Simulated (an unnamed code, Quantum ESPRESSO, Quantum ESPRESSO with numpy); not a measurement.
# Quantum ESPRESSO and the unnamed code on the carriers of SnCl2 (invented, CdI2 type), part 2 of 4

How far can the band-edge numbers of SnCl2 (invented, CdI2 type) be trusted? Compute them twice, with different programs.

Quantum ESPRESSO 7.5 and the unnamed code; DFT PBEsol, scalar-relativistic, plane waves, PseudoDojo norm-conserving pseudopotentials.

So far. Step 2 (Ground state, Quantum ESPRESSO): At this level the gap is 2.06 eV on the k-mesh of the self-consistent run, which can miss the band edges.

## (3) Bands over the whole zone, Quantum ESPRESSO

A mesh of 18×18×10 points at fixed density shows where the extrema lie and feeds the interpolation.

nscf.in reads:

```
&CONTROL
  verbosity = 'high'
  calculation = 'nscf'
  prefix      = 'x'
  outdir      = './tmp'
  pseudo_dir  = './pseudo'
/
&SYSTEM
  nbnd = 23
  ibrav       = 0
  nat         = 3
  ntyp        = 2
  ecutwfc     = 72.0
  occupations = 'fixed'
/
&ELECTRONS
  diago_full_acc = .true.
  diago_thr_init = 1.0d-9
  conv_thr         = 1.0d-12
  mixing_beta      = 0.7
  electron_maxstep = 100
/
ATOMIC_SPECIES
 Sn    118.7100  Sn.upf
 Cl     35.4500  Cl.upf
CELL_PARAMETERS angstrom
     4.172219338    0.000000000    0.000000000
    -2.086109669    3.613247937    0.000000000
     0.000000000    0.000000000    6.154835671
ATOMIC_POSITIONS crystal
 Sn     0.000000000   0.000000000   0.000000000
 Cl     0.333333333   0.666666667   0.245256746
 Cl     0.666666667   0.333333333   0.754743254
K_POINTS automatic
 18 18 10 0 0 0
```

The run is started by

```
OMP_NUM_THREADS=1 mpirun -n 4 pw.x -nk 4 -in nscf.in > nscf.out
```

The log of the run:

```text
[banner, memory and clock lines left out]
Program PWSCF v.7.5

     Atomic positions and unit cell read from directory:
     ./tmp/x.save/

     Message from routine setup:
     using ibrav=0 with symmetry is DISCOURAGED, use correct ibrav instead

     G-vector sticks info

     bravais-lattice index     =            0
     lattice parameter (alat)  =       7.8844  a.u.
     unit-cell volume          =     626.1494 (a.u.)^3
     number of atoms/cell      =            3
     number of atomic types    =            2
     number of electrons       =        28.00
     number of Kohn-Sham states=           23
     kinetic-energy cutoff     =      72.0000  Ry
     charge density cutoff     =     288.0000  Ry
     Exchange-correlation= PBESOL
                           (   1   4  10   8   0   0   0)

     celldm(1)=   7.884352  celldm(2)=   0.000000  celldm(3)=   0.000000
     celldm(4)=   0.000000  celldm(5)=   0.000000  celldm(6)=   0.000000

     crystal axes: (cart. coord. in units of alat)
               a(1) = (   1.000000   0.000000   0.000000 )
               a(2) = (  -0.500000   0.866025   0.000000 )
               a(3) = (   0.000000   0.000000   1.475195 )

     reciprocal axes: (cart. coord. in units 2 pi/alat)
               b(1) = (  1.000000  0.577350 -0.000000 )
               b(2) = (  0.000000  1.154701  0.000000 )
               b(3) = (  0.000000 -0.000000  0.677877 )

     PseudoPot. # 1 for Sn read from file:
     ./pseudo/Sn.upf
     Pseudo is Norm-conserving + core correction, Zval = 14.0
     Using radial grid of 1628 points,  6 beta functions with:
                l(1) =   0
                l(2) =   0
                l(3) =   1
                l(4) =   1
                l(5) =   2
                l(6) =   2

     PseudoPot. # 2 for Cl read from file:
     ./pseudo/Cl.upf
     Pseudo is Norm-conserving + core correction, Zval =  7.0
     Using radial grid of 1028 points,  6 beta functions with:
                l(1) =   0
                l(2) =   0
                l(3) =   1
                l(4) =   1
                l(5) =   2
                l(6) =   2

     atomic species   valence    mass     pseudopotential
     Sn               14.00   118.71000     Sn( 1.00)
     Cl                7.00    35.45000     Cl( 1.00)

     12 Sym. Ops., with inversion, found

   Cartesian axes

     site n.     atom                  positions (alat units)
         1        Sn     tau(   1) = (   0.0000000   0.0000000   0.0000000  )
         2        Cl     tau(   2) = (  -0.0000000   0.5773503   0.3618014  )
         3        Cl     tau(   3) = (   0.5000000   0.2886751   1.1133932  )

   Crystallographic axes

     site n.     atom                  positions (cryst. coord.)
         1        Sn     tau(   1) = (  0.0000000  0.0000000  0.0000000  )
         2        Cl     tau(   2) = (  0.3333333  0.6666667  0.2452567  )
         3        Cl     tau(   3) = (  0.6666667  0.3333333  0.7547433  )

     number of k points=   330
                       cart. coord. in units 2pi/alat
        k(    1) = (   0.0000000   0.0000000   0.0000000), wk =   0.0006173
        k(    2) = (   0.0000000   0.0000000   0.0677877), wk =   0.0012346
        k(    3) = (   0.0000000   0.0000000   0.1355753), wk =   0.0012346
        k(    4) = (   0.0000000   0.0000000   0.2033630), wk =   0.0012346
        k(    5) = (   0.0000000   0.0000000   0.2711507), wk =   0.0012346
        k(    6) = (   0.0000000   0.0000000  -0.3389383), wk =   0.0006173
        [...]

                       cryst. coord.
        k(    1) = (   0.0000000   0.0000000   0.0000000), wk =   0.0006173
        k(    2) = (   0.0000000   0.0000000   0.1000000), wk =   0.0012346
        k(    3) = (   0.0000000   0.0000000   0.2000000), wk =   0.0012346
        k(    4) = (   0.0000000   0.0000000   0.3000000), wk =   0.0012346
        k(    5) = (   0.0000000   0.0000000   0.4000000), wk =   0.0012346
        k(    6) = (   0.0000000   0.0000000  -0.5000000), wk =   0.0006173
        [...]

     Dense  grid:    51639 G-vectors     FFT dimensions: (  45,  45,  64)

     The potential is recalculated from file :
     ./tmp/x.save/charge-density

     Starting wfcs are   17 randomized atomic wfcs +    6 random wfcs

     Band Structure Calculation
     Davidson diagonalization with overlap

     Computing kpt #:     1  of    83 on this pool

     Computing kpt #:     2  of    83 on this pool

     Computing kpt #:     3  of    83 on this pool

     Computing kpt #:     4  of    83 on this pool

     Computing kpt #:     5  of    83 on this pool

     Computing kpt #:     6  of    83 on this pool

     Computing kpt #:     7  of    83 on this pool

     Computing kpt #:     8  of    83 on this pool

     Computing kpt #:     9  of    83 on this pool

     Computing kpt #:    10  of    83 on this pool

     Computing kpt #:    11  of    83 on this pool

     Computing kpt #:    12  of    83 on this pool

     Computing kpt #:    13  of    83 on this pool

     Computing kpt #:    14  of    83 on this pool

     Computing kpt #:    15  of    83 on this pool

     Computing kpt #:    16  of    83 on this pool

[...]
Computing kpt #:    76  of    83 on this pool

     Computing kpt #:    77  of    83 on this pool

     Computing kpt #:    78  of    83 on this pool

     Computing kpt #:    79  of    83 on this pool

     Computing kpt #:    80  of    83 on this pool

     Computing kpt #:    81  of    83 on this pool

     Computing kpt #:    82  of    83 on this pool

     Computing kpt #:    83  of    83 on this pool

     ethr =  1.00E-09,  avg # of iterations = 44.6

     End of band structure calculation

          k = 0.0000 0.0000 0.0000 (  6487 PWs)   bands (ev):

   -17.3884 -17.3749 -17.3749 -17.3674 -17.3674 -11.4903 -10.9272  -2.7555
     0.9209   0.9209   0.9578   0.9578   1.5052   1.9890   5.4863   7.2313
     7.2313  10.4910  12.1775  12.1775  12.2246  13.3449  13.7573

          k = 0.0000 0.0000 0.0678 (  6487 PWs)   bands (ev):

   -17.3884 -17.3749 -17.3749 -17.3674 -17.3674 -11.4830 -10.9363  -2.7424
     0.9072   0.9072   0.9729   0.9729   1.3756   2.1203   5.4687   7.2207
     7.2207  10.5428  12.1242  12.1242  12.2046  13.4265  13.8287

          k = 0.0000 0.0000 0.1356 (  6499 PWs)   bands (ev):

   -17.3884 -17.3749 -17.3749 -17.3674 -17.3674 -11.4626 -10.9613  -2.7075
     0.8869   0.8869   0.9969   0.9969   1.1554   2.3455   5.4213   7.1931
     7.1931  10.6961  11.9990  11.9990  12.1661  13.6123  14.0383

          k = 0.0000 0.0000 0.2034 (  6494 PWs)   bands (ev):

   -17.3883 -17.3749 -17.3749 -17.3674 -17.3674 -11.4342 -10.9954  -2.6630
     0.8705   0.8705   0.9588   1.0180   1.0180   2.5497   5.3594   7.1598
     7.1598  10.9445  11.8654  11.8654  12.1094  13.6890  13.8886

     [... levels at further points cut ...]
          k =-0.2778 0.5453-0.2712 (  6450 PWs)   bands (ev):

   -17.3934 -17.3866 -17.3765 -17.3628 -17.3575 -10.9425 -10.8910  -3.2636
    -0.6931  -0.5762  -0.0944   1.2065   1.2895   3.1754   7.1464   7.3585
     7.8031  11.1010  11.4966  11.8688  12.8857  13.4867  13.7955

     highest occupied, lowest unoccupied level (ev):     3.2281    5.2852

     XML data file, pseudopotentials, collected wavefunctions
```

Numbers from this step:

- gap on the band mesh: 2.057 eV

## (4) Effective masses, Quantum ESPRESSO

Central differences along 13 directions give the curvature at each extremum. Two step lengths are used, which the caption names.

bands.in, as its differences from nscf.in of step 3:

```diff
@@ -2,3 +2,3 @@
   verbosity = 'high'
-  calculation = 'nscf'
+  calculation = 'bands'
   prefix      = 'x'
@@ -33,3 +33,12 @@
  Cl     0.666666667   0.333333333   0.754743254
-K_POINTS automatic
- 18 18 10 0 0 0
+K_POINTS crystal
+ 106
+   0.000000000  0.000000000 -0.500000000 1
+   0.026561173 -0.013280587 -0.500000000 1
+   0.000000000  0.023002651 -0.500000000 1
+   0.000000000  0.000000000 -0.460817099 1
+   0.018781586  0.006874537 -0.500000000 1
+   0.018781586 -0.025656123 -0.500000000 1
+   0.018781586 -0.009390793 -0.472293505 1
+   0.018781586 -0.009390793 -0.527706495 1
+      [... 98 more points cut here ...]
```

The run is started by

```
OMP_NUM_THREADS=1 mpirun -n 4 pw.x -nk 4 -in bands.in > bands.out
```

The log of the run:

```text
[banner, memory and clock lines left out]
Program PWSCF v.7.5

     Atomic positions and unit cell read from directory:
     ./tmp/x.save/

     Message from routine setup:
     using ibrav=0 with symmetry is DISCOURAGED, use correct ibrav instead

     G-vector sticks info

     bravais-lattice index     =            0
     lattice parameter (alat)  =       7.8844  a.u.
     unit-cell volume          =     626.1494 (a.u.)^3
     number of atoms/cell      =            3
     number of atomic types    =            2
     number of electrons       =        28.00
     number of Kohn-Sham states=           23
     kinetic-energy cutoff     =      72.0000  Ry
     charge density cutoff     =     288.0000  Ry
     Exchange-correlation= PBESOL
                           (   1   4  10   8   0   0   0)

     celldm(1)=   7.884352  celldm(2)=   0.000000  celldm(3)=   0.000000
     celldm(4)=   0.000000  celldm(5)=   0.000000  celldm(6)=   0.000000

     crystal axes: (cart. coord. in units of alat)
               a(1) = (   1.000000   0.000000   0.000000 )
               a(2) = (  -0.500000   0.866025   0.000000 )
               a(3) = (   0.000000   0.000000   1.475195 )

     reciprocal axes: (cart. coord. in units 2 pi/alat)
               b(1) = (  1.000000  0.577350 -0.000000 )
               b(2) = (  0.000000  1.154701  0.000000 )
               b(3) = (  0.000000 -0.000000  0.677877 )

     PseudoPot. # 1 for Sn read from file:
     ./pseudo/Sn.upf
     Pseudo is Norm-conserving + core correction, Zval = 14.0
     Using radial grid of 1628 points,  6 beta functions with:
                l(1) =   0
                l(2) =   0
                l(3) =   1
                l(4) =   1
                l(5) =   2
                l(6) =   2

     PseudoPot. # 2 for Cl read from file:
     ./pseudo/Cl.upf
     Pseudo is Norm-conserving + core correction, Zval =  7.0
     Using radial grid of 1028 points,  6 beta functions with:
                l(1) =   0
                l(2) =   0
                l(3) =   1
                l(4) =   1
                l(5) =   2
                l(6) =   2

     atomic species   valence    mass     pseudopotential
     Sn               14.00   118.71000     Sn( 1.00)
     Cl                7.00    35.45000     Cl( 1.00)

     12 Sym. Ops., with inversion, found

   Cartesian axes

     site n.     atom                  positions (alat units)
         1        Sn     tau(   1) = (   0.0000000   0.0000000   0.0000000  )
         2        Cl     tau(   2) = (  -0.0000000   0.5773503   0.3618014  )
         3        Cl     tau(   3) = (   0.5000000   0.2886751   1.1133932  )

   Crystallographic axes

     site n.     atom                  positions (cryst. coord.)
         1        Sn     tau(   1) = (  0.0000000  0.0000000  0.0000000  )
         2        Cl     tau(   2) = (  0.3333333  0.6666667  0.2452567  )
         3        Cl     tau(   3) = (  0.6666667  0.3333333  0.7547433  )

     number of k points=   106
                       cart. coord. in units 2pi/alat
        k(    1) = (   0.0000000   0.0000000  -0.3389383), wk =   0.0188679
        k(    2) = (   0.0265612  -0.0000000  -0.3389383), wk =   0.0188679
        k(    3) = (   0.0000000   0.0265612  -0.3389383), wk =   0.0188679
        k(    4) = (   0.0000000   0.0000000  -0.3123771), wk =   0.0188679
        k(    5) = (   0.0187816   0.0187816  -0.3389383), wk =   0.0188679
        k(    6) = (   0.0187816  -0.0187816  -0.3389383), wk =   0.0188679
        [...]

                       cryst. coord.
        k(    1) = (   0.0000000   0.0000000  -0.5000000), wk =   0.0188679
        k(    2) = (   0.0265612  -0.0132806  -0.5000000), wk =   0.0188679
        k(    3) = (   0.0000000   0.0230027  -0.5000000), wk =   0.0188679
        k(    4) = (   0.0000000   0.0000000  -0.4608171), wk =   0.0188679
        k(    5) = (   0.0187816   0.0068745  -0.5000000), wk =   0.0188679
        k(    6) = (   0.0187816  -0.0256561  -0.5000000), wk =   0.0188679
        [...]

     Dense  grid:    51639 G-vectors     FFT dimensions: (  45,  45,  64)

     The potential is recalculated from file :
     ./tmp/x.save/charge-density

     Starting wfcs are   17 randomized atomic wfcs +    6 random wfcs

     Band Structure Calculation
     Davidson diagonalization with overlap

     Computing kpt #:     1  of    27 on this pool

     Computing kpt #:     2  of    27 on this pool

     Computing kpt #:     3  of    27 on this pool

     Computing kpt #:     4  of    27 on this pool

     Computing kpt #:     5  of    27 on this pool

     Computing kpt #:     6  of    27 on this pool

     Computing kpt #:     7  of    27 on this pool

     Computing kpt #:     8  of    27 on this pool

     Computing kpt #:     9  of    27 on this pool

     Computing kpt #:    10  of    27 on this pool

     Computing kpt #:    11  of    27 on this pool

     Computing kpt #:    12  of    27 on this pool

     Computing kpt #:    13  of    27 on this pool

     Computing kpt #:    14  of    27 on this pool

     Computing kpt #:    15  of    27 on this pool

     Computing kpt #:    16  of    27 on this pool

[...]
Computing kpt #:    20  of    27 on this pool

     Computing kpt #:    21  of    27 on this pool

     Computing kpt #:    22  of    27 on this pool

     Computing kpt #:    23  of    27 on this pool

     Computing kpt #:    24  of    27 on this pool

     Computing kpt #:    25  of    27 on this pool

     Computing kpt #:    26  of    27 on this pool

     Computing kpt #:    27  of    27 on this pool

     ethr =  1.00E-09,  avg # of iterations = 34.6

     End of band structure calculation

          k = 0.0000 0.0000-0.3389 (  6488 PWs)   bands (ev):

   -17.3883 -17.3749 -17.3749 -17.3674 -17.3674 -11.3963 -11.0396  -2.6112
     0.7786   0.8565   0.8565   1.0371   1.0371   2.7413   5.2852   7.1232
     7.1232  11.6346  11.6482  11.7357  11.7357  13.1735  13.9771

          k = 0.0266-0.0000-0.3389 (  6478 PWs)   bands (ev):

   -17.3883 -17.3750 -17.3749 -17.3674 -17.3673 -11.3947 -11.0386  -2.6145
     0.7751   0.8465   0.8499   1.0334   1.0396   2.7441   5.3008   7.1212
     7.1290  11.5609  11.6517  11.7441  11.7779  13.1887  13.9894

          k = 0.0000 0.0266-0.3389 (  6482 PWs)   bands (ev):

   -17.3883 -17.3750 -17.3749 -17.3674 -17.3673 -11.3947 -11.0386  -2.6145
     0.7751   0.8471   0.8494   1.0333   1.0396   2.7441   5.3008   7.1212
     7.1290  11.5609  11.6517  11.7441  11.7779  13.1887  13.9894

          k = 0.0000 0.0000-0.3124 (  6476 PWs)   bands (ev):

   -17.3883 -17.3749 -17.3749 -17.3674 -17.3674 -11.3981 -11.0375  -2.6135
     0.7859   0.8570   0.8570   1.0363   1.0363   2.7334   5.2885   7.1248
     7.1248  11.4966  11.7410  11.7410  11.7780  13.1933  13.9728

     [... levels at further points cut ...]
          k = 0.3640 0.5467-0.3696 (  6468 PWs)   bands (ev):

   -17.3925 -17.3877 -17.3764 -17.3620 -17.3584 -10.9304 -10.8979  -3.2616
    -0.6828  -0.6286  -0.1456   1.2646   1.2999   3.2067   7.1792   7.2944
     7.7852  11.3267  11.6800  11.7929  12.6316  13.4626  13.5560

     XML data file, pseudopotentials, collected wavefunctions
```

Numbers from this step:

```
gap                             : 2.057 eV
least direct gap at the extrema : 2.544 eV
```

Principal masses from central differences at 0.008 and 0.03 1/Å; none where several bands meet, where no mass tensor could be fitted or where the gap at the point is too small for a parabola; 0.04 and 0.08 1/Å away from Γ, extrapolated to zero step, since the plane-wave count jumps with k. Band extrema:

| band | point | k1 | k2 | k3 | valleys in the zone | degeneracy | E - E_VBM (eV) | direct gap there (eV) | m1 (m_e) | m2 (m_e) | m3 (m_e) | DOS mass of one valley (m_e) | conductivity mass (m_e) | non-parabolicity (1/eV) |
| --- | --- | --- | --- | --- | --- | --- | --- | --- | --- | --- | --- | --- | --- | --- |
| conduction | A | 0 | 0 | -0.5 | 1 | 1 | 2.057 | 2.544 | 0.387 | 0.387 | 1.8 | 0.646 | 0.524 | - |
| valence | H | 0.3333 | 0.3333 | -0.5 | 2 | 1 | 0 | 4.009 | 1.01 | 1.01 | 1.69 | 1.2 | 1.17 | - |

Cartesian directions of the cell. Directional masses, by row:

| band | point | branch from the edge | offset from the edge (eV) | m along 100 (m_e) | m along 010 (m_e) | m along 001 (m_e) | m along 110 (m_e) | m along 101 (m_e) | m along 011 (m_e) | m along 111 (m_e) |
| --- | --- | --- | --- | --- | --- | --- | --- | --- | --- | --- |
| conduction | A | 1 | 0 | 0.387 | 0.387 | 1.8 | 0.387 | 0.637 | 0.637 | 0.524 |
| valence | H | 1 | 0 | 1.01 | 1.01 | 1.69 | 1.01 | 1.26 | 1.26 | 1.16 |

The refined gap is 2.057 eV, within a few meV of the value on the ground-state mesh.

## (5) Transport from the interpolated bands, Quantum ESPRESSO

Boltzmann transport with one relaxation time: doping only moves the chemical potential, and τ drops out of the Seebeck and Hall coefficients.

This step: DFT PBEsol, scalar-relativistic, plane waves, PseudoDojo norm-conserving pseudopotentials (Quantum ESPRESSO with numpy post-processing).

This step gave:

```yaml
hole_density_of_states_mass_at_300_k: 2.11 m_e, all valleys
electron_density_of_states_mass_at_300_k: 0.676 m_e, all valleys; rough where light
gap_used: 2.057 eV
```

Mean of the diagonal. The Seebeck coefficient by n-type doping:

```csv
n-type doping (cm^-3),300 K (μV/K),600 K (μV/K),900 K (μV/K)
1.0e17,-639,-734,-786
1.0e18,-441,-536,-588
3.0e18,-348,-441,-493
1.0e19,-249,-339,-390
3.0e19,-165,-248,-297
1.0e20,-91.6,-157,-199
3.0e20,-45.3,-85.2,-118
1.0e21,-15,-32.4,-56.7
```

Mean of the diagonal. Seebeck coefficient against p-type doping:

```csv
p-type doping (cm^-3),300 K (μV/K),600 K (μV/K),900 K (μV/K)
1.0e17,786,906,977
1.0e18,588,708,779
3.0e18,494,613,684
1.0e19,391,510,581
3.0e19,299,416,487
1.0e20,203,316,384
3.0e20,130,231,294
1.0e21,77.2,154,202
```

Settings: bands on 18×18×10 points, 1868 star functions (5 a point), sums on 96×96×55; no shift of the gap.

The thermal density-of-states mass of electrons, 0.68 mₑ, agrees with 0.65 mₑ from the curvature and the valley count.

(Continued in part 3 of 4.)

[Launcher and loader lines and one remark on files are left out of these logs.]

[Logs are printed without paths, hosts, clocks, repeated set-up lines and the standing remarks that a program may print on its own settings, such as how far it seeks lower states.]

[Hosts, paths, dates, database ids (printed as entryN), source tags and the programs' standing remarks are cut or masked in the printed files.]
